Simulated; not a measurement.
# Pt-Rh-Rh-Pt stack of (111) layers: electron–phonon coupling and resistivity

Question: is the lattice of Pt-Rh-Rh-Pt stack of (111) layers stable, and if so, what are its coupling constant and resistivity?

Calculated with an electronic-structure code; DFT PBEsol, scalar-relativistic, plane waves, PAW; PAW set soft_1.

Report form: the programs' logs are mostly left out.

In doubt: the program doubts the meshes or the phonons of the coupling sums (step 6), which bears on λ, Tc and transport values.

### Step 1. Starting point

The cell holds 4 atoms: 2 Pt and 2 Rh. Its edges and angles: a = 2.687 Å, b = 2.687 Å, c = 17.582 Å, α = 90.0°, β = 90.0°, γ = 120.0°. Vacuum lies along c.

### Step 2. Rough relaxation

Large forces or a large pressure at the start call for a first relaxation with loose thresholds.

The input, input.yaml:

```yaml
crystal:
  lattice:
    - [2.68701, 0.0, 0.0]
    - [-1.3435, 2.32702, 0.0]
    - [0.0, 0.0, 17.58179]
  atoms:
    - { symbol: Pt, position: [0.0, 0.0, 0.31282361] }
    - { symbol: Rh, position: [0.33333333, 0.66666667, 0.43760787] }
    - { symbol: Rh, position: [0.66666667, 0.33333333, 0.56239213] }
    - { symbol: Pt, position: [0.0, 0.0, 0.68717639] }
  periodic: [true, true, false]
kpoints:
  mp_grid: { grid: [9, 9, 1] }
hamiltonian:
  xc: pbesol
  pseudopotentials: { kind: paw, paw: { folder: soft_1 }, xc_functional: pbe }
scf:
  occupations: { method: gaussian, width: 0.1 }
output:
  forces: true
  stress: true
  eigenvalues: true
relax:
  adjacent_minimum: "off"
  f_tol: 0.05
  max_steps: 80
  cell: { stress_2d_tol: 0.02 }
```

Command:

```
dft run input.yaml --threads 4 --pin off --max-ram 12288MiB --backend cpu --events-out ev --progress --plain --runs-dir out
```

Run time: 14 s. Hardware: 4 threads of Arm Neoverse V2, shared host; peak memory 0.62 GiB.

Step by step:

```csv
step,energy less that of the first step (eV),largest force component (eV/Å),volume (Å³)
1,0.0000,1.2019,231.12
2,-0.0554,0.6231,226.84
3,-0.0768,0.0434,228.96
4,-0.0771,0.0410,228.73
5,-0.0774,0.0004,228.79
6*,-0.0771,0.0003,228.79
```

Relaxation steps marked * repeat the geometry before them on a plane-wave basis chosen anew for their cell, so energy and pressure can jump there.

The run keeps the 12 symmetry operations that it works with, so distortions that break them were not tested.

| cell as run | before | after | change |
| --- | --- | --- | --- |
| a (Å) | 2.687 | 2.673 | -0.5 % |
| b (Å) | 2.687 | 2.673 | -0.5 % |

The atoms that moved most (Å, along periodic axes as changes of fractional coordinates times the final cell, across vacuum about the mean position):

```csv
atom,dx,dy,dz,length
Rh2,0.000,0.000,0.046,0.046
Rh3,0.000,0.000,-0.046,0.046
Pt1,0.000,0.000,-0.028,0.028
Pt4,0.000,0.000,0.028,0.028
```

The relaxed structure:

```cif
data_structure
_symmetry_space_group_name_H-M 'P 1'
_symmetry_Int_Tables_number 1
_cell_length_a 2.6734
_cell_length_b 2.6734
_cell_length_c 36.9636
_cell_angle_alpha 90.000
_cell_angle_beta 90.000
_cell_angle_gamma 120.000
_cell_volume 228.79
loop_
_atom_site_label
_atom_site_type_symbol
_atom_site_fract_x
_atom_site_fract_y
_atom_site_fract_z
_atom_site_occupancy
Pt1 Pt 0.00000 0.00000 0.14804 1
Rh2 Rh 0.33333 0.66667 0.20939 1
Rh3 Rh 0.66667 0.33333 0.26626 1
Pt4 Pt 0.00000 0.00000 0.32761 1
```

This step gave:

```yaml
metallic_on_mesh: yes
gap_on_the_k_mesh: 0 eV
```

The relaxation ends with a largest force component of 3.5e-4 eV/Å.

### Step 3. Relaxing cell and atoms

Lattice constant and positions set the bands and the force constants, so the cell is relaxed first.

input.yaml, the sections that differ from step 2:

```yaml
crystal:
  lattice:
    - [2.6734357958, -2.8722e-06, 0.0]
    - [-1.3367154105, 2.3152647507, 0.0]
    - [0.0, 0.0, 36.9635839278]
  atoms:
    - { symbol: Pt, position: [0.0, 0.0, 0.1480380487] }
    - { symbol: Rh, position: [0.3333333333, 0.6666666667, 0.2093867537] }
    - { symbol: Rh, position: [0.6666666667, 0.3333333333, 0.2662649048] }
    - { symbol: Pt, position: [0.0, 0.0, 0.3276136098] }
  periodic: [true, true, false]
kpoints:
  mp_grid: { grid: [12, 12, 1] }
relax:
  adjacent_minimum: "off"
  f_tol: 0.005
  max_steps: 80
  cell: { stress_2d_tol: 0.02 }
# hamiltonian, scf, output: as in step 2
```

Elapsed: 18 s, on 4 threads; peak memory 0.67 GiB; 70 s of CPU time.

The steps of the relaxation:

```
step  energy less that of the first step (eV)  largest force component (eV/Å)  volume (Å³)
   1                                   0.0000                          0.0976       228.79
   2                                  -0.0009                          0.0831       227.96
   3                                  -0.0019                          0.0044       228.04
   4                                  -0.0018                          0.0027       228.17
   5                                  -0.0019                          0.0000       228.13
   6                                  -0.0018                          0.0000       228.13
```

The log counts 1 steps on a newly chosen plane-wave basis, not all of them marked here; energy and pressure can jump at such steps.

| cell as run | before | after | change |
| --- | --- | --- | --- |
| a (Å) | 2.673 | 2.670 | -0.1 % |
| b (Å) | 2.673 | 2.670 | -0.1 % |

The atoms that moved most (Å, along periodic axes as changes of fractional coordinates times the final cell, across vacuum about the mean position):

```
atom     dx     dy      dz  length
 Pt4  0.000  0.000   0.016   0.016
 Pt1  0.000  0.000  -0.016   0.016
```

Final coordinates:

```xyz
4
Lattice="2.6695 0.0000 0.0000 -1.3348 2.3119 0.0000 0.0000 0.0000 36.9636" Properties=species:S:1:pos:R:3
Pt    0.0000    0.0000    5.4563
Rh    0.0000    1.5413    7.7392
Rh    1.3348    0.7706    9.8426
Pt    0.0000    0.0000   12.1255
```

The relaxation ends with a largest force component of 4.3e-5 eV/Å.

### Step 4. Tight relaxation

No force is left; the cell is relaxed once more with another smearing and tight thresholds.

input.yaml, the sections that differ from step 3:

```yaml
crystal:
  lattice:
    - [2.669528838, -2.868e-06, 0.0]
    - [-1.3347619352, 2.3118812238, 0.0]
    - [0.0, 0.0, 36.9635839278]
  atoms:
    - { symbol: Pt, position: [0.0, 0.0, 0.1476132863] }
    - { symbol: Rh, position: [0.3333333333, 0.6666666667, 0.2093737936] }
    - { symbol: Rh, position: [0.6666666667, 0.3333333333, 0.2662778649] }
    - { symbol: Pt, position: [0.0, 0.0, 0.3280383722] }
  periodic: [true, true, false]
scf:
  occupations: { method: methfessel_paxton, width: 0.2 }
relax:
  adjacent_minimum: "off"
  f_tol: 0.001
  max_steps: 60
  cell: { stress_2d_tol: 0.002 }
# kpoints, hamiltonian, output: as in step 3
```

The job ended after 16 s (4 threads; peak memory 0.67 GiB).

Little changed from the start: no atom moved by 0.005 Å and no cell edge by 0.1 %.

### Step 5. Lattice stability: q 2×2×1, k 8×8×1

Before any scattering is computed, the phonons show whether the structure is a minimum.

The input, input.yaml:

```yaml
crystal:
  lattice:
    - [2.6691268413, -2.8676e-06, 0.0]
    - [-1.3345609373, 2.3115330843, 0.0]
    - [0.0, 0.0, 36.9635839278]
  atoms:
    - { symbol: Pt, position: [0.0, 0.0, 0.1475978367] }
    - { symbol: Rh, position: [0.3333333333, 0.6666666667, 0.209356068] }
    - { symbol: Rh, position: [0.6666666667, 0.3333333333, 0.2662955905] }
    - { symbol: Pt, position: [0.0, 0.0, 0.3280538218] }
  periodic: [true, true, false]
kpoints:
  mp_grid: { grid: [8, 8, 1] }
hamiltonian:
  xc: pbesol
  pseudopotentials: { kind: paw, paw: { folder: soft_1 }, xc_functional: pbe }
scf:
  occupations: { method: methfessel_paxton, width: 0.2 }
output:
  eigenvalues: true
phonons:
  method: dfpt
  qmesh: [2, 2, 1]
  temperatures: { t_max: 1000, t_step: 50 }
  qpath:
    path:
      - [0.0, 0.0, 0.0]
      - [0.5, 0.0, 0.0]
      - [0.33333333, 0.33333333, 0.0]
      - [0.0, 0.0, 0.0]
    npoints: 10
```

Elapsed: 3.5 min, on 4 threads; peak memory 1.3 GiB; 13 min of CPU time.

Numbers from this step:

```yaml
zero_point_energy: 0.1134 eV/cell
share_of_imaginary_modes_in_the_plain_interpolation_between_solved_wavevectors: 0
highest_frequency_solved_or_plainly_interpolated: 252.1 cm⁻¹
```

Solved on the 2×2×1 mesh alone; all other wavevectors are interpolated. Phonon branches along the path, in cm⁻¹:

| point | branch 1 | branch 2 | branch 3 | branch 4 | branch 9 | branch 10 | branch 11 | branch 12 |
| --- | --- | --- | --- | --- | --- | --- | --- | --- |
| Γ | 0 | 0 | 0 | 37 | 154 | 154 | 156 | 240 |
| halfway | 57 | 82 | 86 | 91 | 171 | 184 | 214 | 229 |
| M | 84 | 90 | 122 | 123 | 208 | 209 | 246 | 252 |
| halfway | 88 | 91 | 137 | 140 | 203 | 221 | 241 | 249 |
| K | 91 | 94 | 155 | 155 | 208 | 234 | 234 | 242 |
| halfway | 64 | 83 | 104 | 106 | 175 | 198 | 221 | 226 |
| Γ | 0 | 0 | 0 | 37 | 154 | 154 | 156 | 240 |

Among the solved wavevectors the lowest mode, translations apart, is 37.1 cm⁻¹, so these are real on this k mesh.

### Step 6. Resistivity: q 2×2×1, k 8×8×1, scattering 12×12×1

A first run on coarse meshes.

Edit input.yaml of step 5 so:

```diff
@@ -31 +31,6 @@
     npoints: 10
+  electrical_resistivity:
+    mesh: [12, 12, 1]
+    temperatures: [20.0, 50.0, 77.0, 100.0, 150.0, 200.0, 300.0, 400.0, 600.0, 800.0]
+  superconductivity: { mesh: [12, 12, 1], eliashberg_equations: false }
+  electron_occupations: "off"
```

Elapsed: 4.2 min, on 4 threads; peak memory 2.1 GiB.

This step gave:

```
cell height                          : 36.96 Å
sheet resistance 300K                : 71.65 Ω/square, mean in the plane
resistivity at 300 K                 : 26.49 μΩ cm, mean of the axes, of the whole cell with its vacuum
coupling constant λ                  : 1.523
density of states at the Fermi level : 9.539 states/eV a spin and cell
log mean phonon energy ħω_log        : 9.846 meV
transport coupling constant λ_tr     : 1.262, 1.262, 0 (xx, yy, zz)
Drude plasma energy                  : 4.166, 4.166, 0 eV (xx, yy, zz), of the whole cell with its vacuum
second-moment phonon energy ħω₂      : 14.52 meV
```

The Eliashberg function α²F has structure finer than the step of the table below, so its rows give means over 1 meV, whole bins alone (the curve runs from 0.122 to 31.1 meV). Peaks (meV: height): α²F 5.7: 1.07, 18.9: 6.24, 19.4: 5.19, 23.3: 1.26; α²F tr 11.1: 1.07, 18.9: 1.40, 20.9: 1.08, 22.6: 0.998, 25.0: 0.863, 29.4: 1.00, 30.2: 0.526.

Eliashberg function α²F against phonon energy; means over each step:

```csv
phonon energy (meV),α²F,α²F tr
1,0.00235,0.00327
2,0.00900,0.0127
3,0.0119,0.0170
4,0.0145,0.0207
5,0.581,0.0298
6,0.857,0.0631
7,0.366,0.0962
8,0.0758,0.124
9,0.0632,0.142
10,0.187,0.376
11,0.330,0.750
12,0.0933,0.213
13,0.0832,0.180
14,0.105,0.264
15,0.191,0.505
16,0.160,0.441
17,0.149,0.416
18,0.199,0.457
19,3.44,0.945
20,0.908,0.793
21,0.201,0.600
22,0.218,0.574
23,0.618,0.620
24,0.149,0.291
25,0.204,0.661
26,0.141,0.481
27,0.0785,0.257
28,0.0863,0.272
29,0.127,0.488
30,0.116,0.440
```

The program warns of modes at or below zero frequency in the interpolation and leaves them out of its thermodynamic sums. By its own test the run is not converged in the mesh. λ = 1.52 and 71.7 Ω per square at 300 K. The run's own test puts 26 % between its two finest meshes on the component of the resistivity at 300 K that moves most, so it is not converged. By the run's own test λ moves by 77 % between its two finest scattering meshes.

### Step 7. Coupling and resistivity: q 3×3×1, k 9×9×1, scattering 18×18×1

The next rung changes the q mesh, which sets the reach of the force constants and couplings; the k mesh of the density and its response; the scattering mesh, which samples the Fermi surface; the phonon self-energy between the q points, now taken in.

input.yaml, the sections that differ from step 6:

```yaml
kpoints:
  mp_grid: { grid: [9, 9, 1] }
phonons:
  method: dfpt
  qmesh: [3, 3, 1]
  temperatures: { t_max: 1000, t_step: 50 }
  qpath:
    path:
      - [0.0, 0.0, 0.0]
      - [0.5, 0.0, 0.0]
      - [0.33333333, 0.33333333, 0.0]
      - [0.0, 0.0, 0.0]
    npoints: 10
  electrical_resistivity:
    mesh: [18, 18, 1]
    temperatures: [20.0, 50.0, 77.0, 100.0, 150.0, 200.0, 300.0, 400.0, 600.0, 800.0]
  superconductivity: { mesh: [18, 18, 1] }
# crystal, hamiltonian, scf, output: as in step 6
```

It took 10 min on 4 threads; peak memory 2.7 GiB; 39 min of CPU time.

Numbers from this step:

| Quantity | Value |
| --- | --- |
| zero point energy | 0.1144 eV/cell |
| highest frequency, solved or plainly interpolated | 252.4 cm⁻¹ |
| sheet resistance 300K | 57.32 Ω/square, mean in the plane |
| resistivity at 300 K | 21.19 μΩ cm, mean of the axes, of the whole cell with its vacuum |
| coupling constant λ | 0.2382 |
| density of states at the Fermi level | 2.06 states/eV a spin and cell |
| log mean phonon energy ħω_log | 17.96 meV |
| transport coupling constant λ_tr | 0.2894, 0.2894, 0 (xx, yy, zz) |
| Drude plasma energy | 4.125, 4.125, 0 eV (xx, yy, zz), of the whole cell with its vacuum |
| second-moment phonon energy ħω₂ | 20.15 meV |

By its own test the run is not converged in the mesh. λ = 0.238 and 57.3 Ω per square at 300 K, against 1.52 and 71.7 in the run with q 2×2×1, k 8×8×1, scattering 12×12×1 (-84.4 % and -20.0 %). N(E_F) moves by -78.4 % and the coupling-weighted phonon energy by +38.8 %; λ goes as N/ω², which would give -88.8 % if the matrix elements stayed. By the run's own test λ moves by 15 % between its two finest scattering meshes.

### Step 8. Coupling and resistivity: scattering mesh 24×24×1

The next rung changes the scattering mesh, which samples the Fermi surface.

Edit input.yaml of step 7 so:

```diff
@@ -32,4 +32,4 @@
   electrical_resistivity:
-    mesh: [18, 18, 1]
+    mesh: [24, 24, 1]
     temperatures: [20.0, 50.0, 77.0, 100.0, 150.0, 200.0, 300.0, 400.0, 600.0, 800.0]
-  superconductivity: { mesh: [18, 18, 1] }
+  superconductivity: { mesh: [24, 24, 1] }
```

The job ended after 10 min (4 threads; peak memory 2.7 GiB; 40 min of CPU time).

This step gave:

```yaml
sheet_resistance_300k: 54.68 Ω/square, mean in the plane
resistivity_at_300_k: 20.21 μΩ cm, mean of the axes, of the whole cell with its vacuum
coupling_constant_lambda: 0.2194
density_of_states_at_the_fermi_level: 1.921 states/eV a spin and cell
log_mean_phonon_energy_omega_log: 17.62 meV
transport_coupling_constant_lambda_tr: 0.279, 0.279, 0 (xx, yy, zz)
drude_plasma_energy: 4.303, 4.303, 0 eV (xx, yy, zz), of the whole cell with its vacuum
second_moment_phonon_energy_omega: 19.89 meV
```

By its own test the run is not converged in the mesh. λ = 0.219 and 54.7 Ω per square at 300 K, against 0.238 and 57.3 in the run with q 3×3×1, k 9×9×1, scattering 18×18×1 (-7.9 % and -4.6 %). The run's own test puts 14 % between its two finest meshes on the component of the resistivity at 300 K that moves most, more than that change. By the run's own test λ moves by 30 % between its two finest scattering meshes.

[end of part 1 of 2]

[Logs are printed without paths, hosts, clocks, repeated set-up lines and the standing remarks that a program may print on its own settings, such as how far it seeks lower states.]

[Hosts, paths, dates, database ids (printed as entryN), source tags and the programs' standing remarks are cut or masked in the printed files.]
